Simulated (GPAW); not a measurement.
# Calculated records

Settings that the conductance of H2 in line between two Ti chains needs. The cell holds 16 atoms: 14 Ti and 2 H. Cell: a = 9.000 Å, b = 9.000 Å, c = 33.451 Å, α = 90.0°, β = 90.0°, γ = 90.0°. Regions: left lead, 7 atoms (7 Ti); channel, 2 atoms (2 H); right lead, 7 atoms (7 Ti). Vacuum lies along a and b. The structure is stacked along c, and the current runs across the ab planes. The calculation used GPAW LCAO, PAW setups; Landauer transmission from Green's functions with principal layers (ASE), zero bias (and 1 further level or step) in GPAW 26.7.0, with DZP basis, PBE, grid spacing 0.2 Å, smearing width 0.1 eV, energies (-2, 2, 0.05) eV, broadening 0.0001 eV, 1×1×3 SCF mesh, 10 k-points along the leads, period 11.5 Å, temperature 300 K, bias (0.1, 0.2, 0.5, 1, 1.5, 2) V in one of its runs. The conductance at the base settings is 1.99 G₀. The range over the grid spacing (0.14 to 0.3 Å) is 1.99 to 1.99 G₀, the range over the lead periods between scatterer and principal layer (0 to 6) is 1.99 to 2.00 G₀ and the range over the density threshold (1.0e-6 to 0.1) is 1.99 to 2.03 G₀. The range over the width of the vacuum box (5 to 13 Å) is 1.91 to 2.02 G₀. It took 19 runs, 63 min in all on 2 threads of Intel Xeon 6975P-C (Granite Rapids), shared host (the runs of this entry). At the base settings the conductance, averaged at 300 K, is 1.99 G₀. In the grid spacing, no value tried moves the conductance by 3 %. The geometry was built from estimated bond lengths and not relaxed, so the numbers describe this model structure. The run had no spin polarisation, so a magnetic state, which chains and small molecules with open shells often have, wasn't tested. The currents use the zero-bias T(E) throughout, which holds only while the bias is small against the distance to the nearest feature.

[Hosts, paths, dates, database ids (printed as entryN), source tags and the programs' standing remarks are cut or masked in the printed files.]
